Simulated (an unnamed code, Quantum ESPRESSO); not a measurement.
# Screening and band shifts of honeycomb BeS, 1 layer, part 4 of 6

How does honeycomb BeS, 1 layer respond to a gate-like field without added charge?

Quantum ESPRESSO 7.5; plane-wave DFT, PBE, GBRV ultrasoft pseudopotentials; geometry and cross-check by the unnamed code with PAW datasets.

So far. Step 5 (Bands along a path: no field): Along this path the valence top lies at K and the conduction bottom at M. Step 6 (SCF with pw.x: field 0.1 V/Å): The dipole goes from -0.0000 to 0.0143 e Å, 0.1432 e Å per V/Å.

**7. Electrostatic potential**

f1.pot.in

```
&inputpp
  prefix = 'f1'
  outdir = './out'
  filplot = 'f1.pot.dat'
  plot_num = 11
/
```

Started as:

```bash
> OMP_NUM_THREADS=1 mpirun -n 2 pp.x -in f1.pot.in > f1.pot.out
```

Hardware: 2 MPI ranks of Arm Neoverse V1, shared host.

This step gave:

- slope of the potential above: 0.1000 eV/Å
- upper vacuum line continued to the top atoms, over the valence top: 6.299 eV
- slope of the potential below: 0.09998 eV/Å
- lower vacuum line continued to the bottom atoms, over the valence top: 6.550 eV

The slope in the vacuum is 0.100 eV/Å for an applied 0.10 V/Å, as it should be.

**8. Ground state: field 0.2 V/Å**

f2.in

```
&control
  prefix = 'f2'
  outdir = './out'
  pseudo_dir = './pseudo'
  calculation = 'scf'
  tprnfor = .true.
  tefield = .true.
  dipfield = .true.
/
&system
  ibrav = 0
  nat = 2
  ntyp = 2
  ecutwfc = 40
  ecutrho = 200
  occupations = 'smearing'
  smearing = 'fd'
  degauss = 0.004
  edir = 3
  emaxpos = 0.97
  eopreg = 0.04
  eamp = 0.00388938
/
&electrons
  conv_thr = 1e-09
  mixing_beta = 0.4
  electron_maxstep = 120
  mixing_mode = 'plain'
  startingpot = 'file'
/
ATOMIC_SPECIES
  S   32.0600  s_pbe_v1.4.uspp.F.UPF
  Be  9.0122  be_pbe_v1.4.uspp.F.UPF
CELL_PARAMETERS angstrom
  3.45435364144082 -0.00000000000000 -0.00000000000000
  -1.72717682072041 2.99155800714304 -0.00000000000000
  -0.00000000000000 -0.00000000000000 17.00000000000000
ATOMIC_POSITIONS crystal
  S   0.666666666667 0.333333333333 0.500000187071
  Be  0.333333333333 0.666666666667 0.499999812929
K_POINTS automatic
  12 12 1 0 0 0
```

Started as:

```bash
> cp -r out/f0.save out/f2.save
> OMP_NUM_THREADS=1 mpirun -n 2 pw.x -nk 2 -in f2.in > f2.out
```

Log:

```text
[banner, memory and clock lines left out]
Program PWSCF v.7.5 starts
[...]
number of electrons       =        10.00
     number of Kohn-Sham states=            9
     kinetic-energy cutoff     =      40.0000  Ry
     charge density cutoff     =     200.0000  Ry
[...]
number of k points=    74  Fermi-Dirac smearing, width (Ry)=  0.0040
[...]
Dense  grid:    56635 G-vectors     FFT dimensions: (  30,  30, 150)
[...]
The initial density is read from file :
[...]
negative rho (up, down):  8.627E-05 0.000E+00
[...]
Starting wfcs are    9 randomized atomic wfcs
[...]
negative rho (up, down):  8.596E-05 0.000E+00
[...]
estimated scf accuracy    <       0.00178458 Ry
[...]
negative rho (up, down):  8.605E-05 0.000E+00
[...]
estimated scf accuracy    <       0.00027876 Ry
[...]
negative rho (up, down):  8.616E-05 0.000E+00
[...]
estimated scf accuracy    <       0.00000749 Ry
[...]
negative rho (up, down):  8.612E-05 0.000E+00
[...]
estimated scf accuracy    <       0.00001914 Ry
[...]
negative rho (up, down):  8.613E-05 0.000E+00
[...]
estimated scf accuracy    <       0.00000144 Ry
[...]
negative rho (up, down):  8.613E-05 0.000E+00
[...]
estimated scf accuracy    <          1.9E-09 Ry
[...]
negative rho (up, down):  8.612E-05 0.000E+00
[...]
estimated scf accuracy    <       0.00000001 Ry
[...]
negative rho (up, down):  8.611E-05 0.000E+00
[...]
estimated scf accuracy    <          6.5E-09 Ry
[...]
negative rho (up, down):  8.611E-05 0.000E+00
[...]
Computed dipole along edir(3) :
        Dipole                0.0542 Ry au,          0.1378 Debye
        Dipole field          0.0006 Ry au,
        E field amplitude [Ha a.u.]:  3.8894E-03
        Potential amp.        0.2044 Ry
        Total length         30.8403 bohr
[...]
the Fermi energy is    -2.8414 ev
!    total energy              =     -52.47171609 Ry
     estimated scf accuracy    <          1.2E-10 Ry
     smearing contrib. (-TS)   =      -0.00000000 Ry
     internal energy E=F+TS    =     -52.47171609 Ry
[...]
one-electron contribution =    -162.68064439 Ry
     hartree contribution      =      77.46281963 Ry
     xc contribution           =     -13.51147606 Ry
     ewald contribution        =      46.25797538 Ry
     electric field correction =      -0.00039065 Ry
     convergence has been achieved in   9 iterations
     negative rho (up, down):  8.611E-05 0.000E+00
[...]
Total force =     0.002149     Total SCF correction =     0.000031
[...]
```

Read from the output:

| Item | Value |
| --- | --- |
| free energy | -713.9141 eV |
| Fermi energy | -2.841 eV |
| dipole along the normal | 0.02869 e·Å |
| valence top, on the run's zero | -4.541 eV |
| conduction bottom, on the run's zero | -0.06562 eV |

The dipole goes from -0.0000 to 0.0287 e Å, 0.1434 e Å per V/Å.

**9. Electrostatic potential**

f2.pot.in

```
&inputpp
  prefix = 'f2'
  outdir = './out'
  filplot = 'f2.pot.dat'
  plot_num = 11
/
```

Started as:

```bash
> OMP_NUM_THREADS=1 mpirun -n 2 pp.x -in f2.pot.in > f2.pot.out
```

Read from the output:

| Quantity | Value |
| --- | --- |
| slope of the potential above | 0.2000 eV/Å |
| upper vacuum line continued to the top atoms, over the valence top | 6.175 eV |
| slope of the potential below | 0.2000 eV/Å |
| lower vacuum line continued to the bottom atoms, over the valence top | 6.678 eV |

The slope in the vacuum is 0.200 eV/Å for an applied 0.20 V/Å, as it should be.

**10. Bands along a path: field 0.2 V/Å**

f2.bands.in

```
&control
  prefix = 'f2.bands'
  outdir = './out'
  pseudo_dir = './pseudo'
  calculation = 'bands'
  tefield = .true.
  dipfield = .true.
/
&system
  ibrav = 0
  nat = 2
  ntyp = 2
  ecutwfc = 40
  ecutrho = 200
  occupations = 'smearing'
  smearing = 'fd'
  degauss = 0.004
  edir = 3
  emaxpos = 0.97
  eopreg = 0.04
  eamp = 0.00388938
  nbnd = 11
/
&electrons
  conv_thr = 1e-07
  mixing_beta = 0.4
  electron_maxstep = 120
  mixing_mode = 'local-TF'
/
ATOMIC_SPECIES
  S   32.0600  s_pbe_v1.4.uspp.F.UPF
  Be  9.0122  be_pbe_v1.4.uspp.F.UPF
CELL_PARAMETERS angstrom
  3.45435364144082 -0.00000000000000 -0.00000000000000
  -1.72717682072041 2.99155800714304 -0.00000000000000
  -0.00000000000000 -0.00000000000000 17.00000000000000
ATOMIC_POSITIONS crystal
  S   0.666666666667 0.333333333333 0.500000187071
  Be  0.333333333333 0.666666666667 0.499999812929
K_POINTS crystal_b
4
  0.0000000000 0.0000000000 0.0000000000 14
  0.5000000000 0.0000000000 0.0000000000 14
  0.3333333333 0.3333333333 0.0000000000 14
  0.0000000000 0.0000000000 0.0000000000 1
```

Started as:

```bash
> cp -r out/f2.save out/f2.bands.save
> cp out/f2.xml out/f2.bands.xml
> OMP_NUM_THREADS=1 mpirun -n 2 pw.x -nk 2 -in f2.bands.in > f2.bands.out
```

Log:

```text
[banner, memory and clock lines left out]
Program PWSCF v.7.5 starts
[citation notice left out]

[...]
bravais-lattice index     =            0
     lattice parameter (alat)  =       6.5278  a.u.
     unit-cell volume          =    1185.5224 (a.u.)^3
     number of atoms/cell      =            2
     number of atomic types    =            2
     number of electrons       =        10.00
     number of Kohn-Sham states=           11
     kinetic-energy cutoff     =      40.0000  Ry
     charge density cutoff     =     200.0000  Ry
     Exchange-correlation=  SLA  PW   PBX  PBC
                           (   1   4   3   4   0   0   0)

[...]
PseudoPot. # 1 for S  read from file:
     ./pseudo/s_pbe_v1.4.uspp.F.UPF
     Pseudo is Ultrasoft + core correction, Zval =  6.0
     Generated by new atomic code, or converted to UPF format
     Using radial grid of  907 points,  6 beta functions with:
                l(1) =   0
                l(2) =   0
                l(3) =   1
                l(4) =   1
                l(5) =   2
                l(6) =   2
     Q(r) pseudized with  8 coefficients,  rinner =    1.300   1.300   1.300
                                                       1.300   1.300

     PseudoPot. # 2 for Be read from file:
     ./pseudo/be_pbe_v1.4.uspp.F.UPF
     Pseudo is Ultrasoft, Zval =  4.0
     Generated by new atomic code, or converted to UPF format
     Using radial grid of  769 points,  6 beta functions with:
                l(1) =   0
                l(2) =   0
                l(3) =   0
                l(4) =   1
                l(5) =   1
                l(6) =   2
     Q(r) pseudized with 10 coefficients,  rinner =    1.000   1.000   1.000
                                                       1.000   1.000

     atomic species   valence    mass     pseudopotential
     S                 6.00    32.06000     S ( 1.00)
     Be                4.00     9.01220     Be( 1.00)

     No symmetry found

[...]
number of k points=    43  Fermi-Dirac smearing, width (Ry)=  0.0040
[...]
Dense  grid:    56635 G-vectors     FFT dimensions: (  30,  30, 150)

     Smooth grid:    40515 G-vectors     FFT dimensions: (  27,  27, 135)

     The potential is recalculated from file :
     ./out/f2.bands.save/charge-density

     negative rho (up, down):  8.611E-05 0.000E+00

     Adding external electric field

     Computed dipole along edir(3) :
        Dipole                0.0542 Ry au,          0.1378 Debye
        Dipole field          0.0006 Ry au,

        E field amplitude [Ha a.u.]:  3.8894E-03
        Potential amp.        0.2044 Ry
        Total length         30.8403 bohr

     Starting wfcs are    9 randomized atomic wfcs +    2 random wfcs

     Band Structure Calculation
     Davidson diagonalization with overlap
     c_bands:  1 eigenvalues not converged

     ethr =  1.00E-09,  avg # of iterations = 60.7

     End of band structure calculation

          k = 0.0000 0.0000 0.0000 (  5117 PWs)   bands (ev):

  -103.0973 -16.6987  -6.5930  -5.0948  -5.0948   0.3605   1.2210   1.9289
     2.0376   2.0376   2.5224

          k = 0.0357 0.0206 0.0000 (  5119 PWs)   bands (ev):

  -103.0973 -16.6885  -6.5778  -5.1643  -5.1193   0.3907   1.2450   1.9445
     2.0115   2.0982   2.6028

[...]
```

Hardware: 2 MPI ranks.

Band numbers count within the set of bands kept for display. Electronic bands along the path, in eV, zero at the highest filled level of the SCF mesh; v1 is the highest filled band, c1 the lowest empty one:

| point | v3 | v2 | v1 | c1 | c2 | c3 | c4 |
| --- | --- | --- | --- | --- | --- | --- | --- |
| Γ | -2.05 | -0.55 | -0.55 | 4.90 | 5.76 | 6.47 | 6.58 |
| halfway | -2.75 | -1.36 | -1.35 | 5.63 | 6.25 | 6.60 | 7.05 |
| M | -4.49 | -1.95 | -0.30 | 4.48 | 5.45 | 9.07 | 9.40 |
| halfway | -4.30 | -2.70 | -0.17 | 4.57 | 6.89 | 9.00 | 9.37 |
| K | -3.83 | -3.68 | 0.00 | 4.61 | 8.08 | 9.42 | 9.70 |
| halfway | -3.00 | -1.86 | -1.14 | 6.11 | 6.46 | 6.95 | 7.28 |
| Γ | -2.05 | -0.55 | -0.55 | 4.90 | 5.76 | 6.47 | 6.58 |

The electronic bands as a text plot (rows in eV, shown from -4.5 to 6.6 only):

```
    6.3 |+++++++++++             ++                 +++++++++++++
    5.9 |++++++++   +++         +                  ++++++  ++++++
    5.4 |     ++++++++++++++++++                 ++      ++++
    5.0 |+++++          ++                    +++            ++++
    4.5 |                 ++++++++++++++++++++
    4.0 |
    3.6 |
    3.1 |
    2.7 |
    2.2 |
    1.7 |
    1.3 |
    0.8 |
    0.4 |
   -0.1 |                  ********************
   -0.6 |*****         ****                    ****          ****
   -1.0 |  ******** ***                            ***   *****
   -1.5 |     *********                               *******
   -2.0 |********      *********                   ***  *********
   -2.4 |        **             ***              **   **
   -2.9 |          *               ***        ***   **
   -3.3 |           ***               **  ****     *
   -3.8 |              *               ************
   -4.3 |               ***************
         Γ                   M           K                      Γ
```

Upper empty bands that drop with the field can be states of the vacuum, held by the sawtooth; they depend on the cell's width.

Along this path the valence top lies at K and the conduction bottom at M.

**11. Self-consistent run: field -0.2 V/Å**

f3.in, as its differences from the input of step 8:

```diff
@@ -1,3 +1,3 @@
 &control
-  prefix = 'f2'
+  prefix = 'f3'
   outdir = './out'
@@ -21,3 +21,3 @@
   eopreg = 0.04
-  eamp = 0.00388938
+  eamp = -0.00388938
 /
```

Started as:

```bash
> cp -r out/f0.save out/f3.save
> OMP_NUM_THREADS=1 mpirun -n 2 pw.x -nk 2 -in f3.in > f3.out
```

Log:

```text
[banner, memory and clock lines left out]
Program PWSCF v.7.5 starts
[...]
number of electrons       =        10.00
     number of Kohn-Sham states=            9
     kinetic-energy cutoff     =      40.0000  Ry
     charge density cutoff     =     200.0000  Ry
[...]
number of k points=    74  Fermi-Dirac smearing, width (Ry)=  0.0040
[...]
Dense  grid:    56635 G-vectors     FFT dimensions: (  30,  30, 150)
[...]
The initial density is read from file :
[...]
negative rho (up, down):  8.627E-05 0.000E+00
[...]
Starting wfcs are    9 randomized atomic wfcs
[...]
negative rho (up, down):  8.597E-05 0.000E+00
[...]
estimated scf accuracy    <       0.00178340 Ry
[...]
negative rho (up, down):  8.608E-05 0.000E+00
[...]
estimated scf accuracy    <       0.00027747 Ry
[...]
negative rho (up, down):  8.621E-05 0.000E+00
[...]
estimated scf accuracy    <       0.00000759 Ry
[...]
negative rho (up, down):  8.616E-05 0.000E+00
[...]
estimated scf accuracy    <       0.00001789 Ry
[...]
negative rho (up, down):  8.614E-05 0.000E+00
[...]
estimated scf accuracy    <       0.00000138 Ry
[...]
negative rho (up, down):  8.613E-05 0.000E+00
[...]
estimated scf accuracy    <          9.0E-09 Ry
[...]
negative rho (up, down):  8.612E-05 0.000E+00
[...]
estimated scf accuracy    <       0.00000001 Ry
[...]
negative rho (up, down):  8.612E-05 0.000E+00
[...]
estimated scf accuracy    <          3.9E-09 Ry
[...]
negative rho (up, down):  8.611E-05 0.000E+00
[...]
Computed dipole along edir(3) :
        Dipole               -0.0542 Ry au,         -0.1378 Debye
        Dipole field         -0.0006 Ry au,
        E field amplitude [Ha a.u.]: -3.8894E-03
        Potential amp.       -0.2045 Ry
        Total length         30.8403 bohr
[...]
the Fermi energy is    -2.8995 ev
!    total energy              =     -52.47171612 Ry
     estimated scf accuracy    <          2.6E-11 Ry
     smearing contrib. (-TS)   =      -0.00000000 Ry
     internal energy E=F+TS    =     -52.47171612 Ry
[...]
one-electron contribution =    -162.68064510 Ry
     hartree contribution      =      77.46282046 Ry
     xc contribution           =     -13.51147629 Ry
     ewald contribution        =      46.25797538 Ry
     electric field correction =      -0.00039059 Ry
     convergence has been achieved in   9 iterations
     negative rho (up, down):  8.611E-05 0.000E+00
[...]
Total force =     0.002145     Total SCF correction =     0.000011
[...]
```

Numbers from this step:

```
Fermi energy                         : -2.900 eV
dipole along the normal              : -0.02869 e·Å
valence top, on the run's zero       : -4.599 eV
conduction bottom, on the run's zero : -0.1236 eV
```

The dipole goes from -0.0000 to -0.0287 e Å, 0.1434 e Å per V/Å.

**12. Potential by pp.x**

f3.pot.in

```
&inputpp
  prefix = 'f3'
  outdir = './out'
  filplot = 'f3.pot.dat'
  plot_num = 11
/
```

Started as:

```bash
> OMP_NUM_THREADS=1 mpirun -n 2 pp.x -in f3.pot.in > f3.pot.out
```

Numbers from this step:

- slope of the potential above: -0.2000 eV/Å
- upper vacuum line continued to the top atoms, over the valence top: 6.677 eV
- slope of the potential below: -0.2000 eV/Å
- lower vacuum line continued to the bottom atoms, over the valence top: 6.175 eV

The slope in the vacuum is -0.200 eV/Å for an applied -0.20 V/Å, as it should be.

Each curve counts from the valence top of its own run.

The runs together. The potential energy by z:

| z (Å) | potential at 0 V/Å (eV) | potential at 0.1 V/Å (eV) | potential at 0.2 V/Å (eV) | potential at -0.2 V/Å (eV) |
| --- | --- | --- | --- | --- |
| 0 | 6.42 | 6.06 | 5.70 | 7.15 |
| 1 | 6.42 | 5.80 | 5.18 | 7.68 |
| 2 | 6.42 | 5.90 | 5.38 | 7.48 |
| 3 | 6.42 | 6.00 | 5.58 | 7.28 |
| 4 | 6.42 | 6.10 | 5.78 | 7.08 |
| 5 | 6.42 | 6.20 | 5.98 | 6.87 |
| 6 | 6.39 | 6.27 | 6.14 | 6.65 |
| 7 | 5.76 | 5.72 | 5.68 | 5.85 |
| 8 | -5.58 | -5.58 | -5.59 | -5.57 |
| 9 | -5.58 | -5.57 | -5.57 | -5.59 |
| 10 | 5.76 | 5.81 | 5.85 | 5.68 |
| 11 | 6.39 | 6.52 | 6.65 | 6.14 |
| 12 | 6.42 | 6.65 | 6.87 | 5.98 |
| 13 | 6.42 | 6.75 | 7.08 | 5.78 |
| 14 | 6.42 | 6.85 | 7.28 | 5.58 |
| 15 | 6.42 | 6.95 | 7.48 | 5.38 |
| 16 | 6.42 | 7.05 | 7.68 | 5.18 |

(Part 4 of 6 ends here.)

[Logs are printed without paths, hosts, clocks, repeated set-up lines and the standing remarks that a program may print on its own settings, such as how far it seeks lower states.]

[Hosts, paths, dates, database ids (printed as entryN), source tags and the programs' standing remarks are cut or masked in the printed files.]

[Maps of the electrostatic potential energy from the unnamed code leave out the sawtooth potential of an applied field or a dipole correction, so their vacuum need not be flat; planar profiles and work functions include it.]
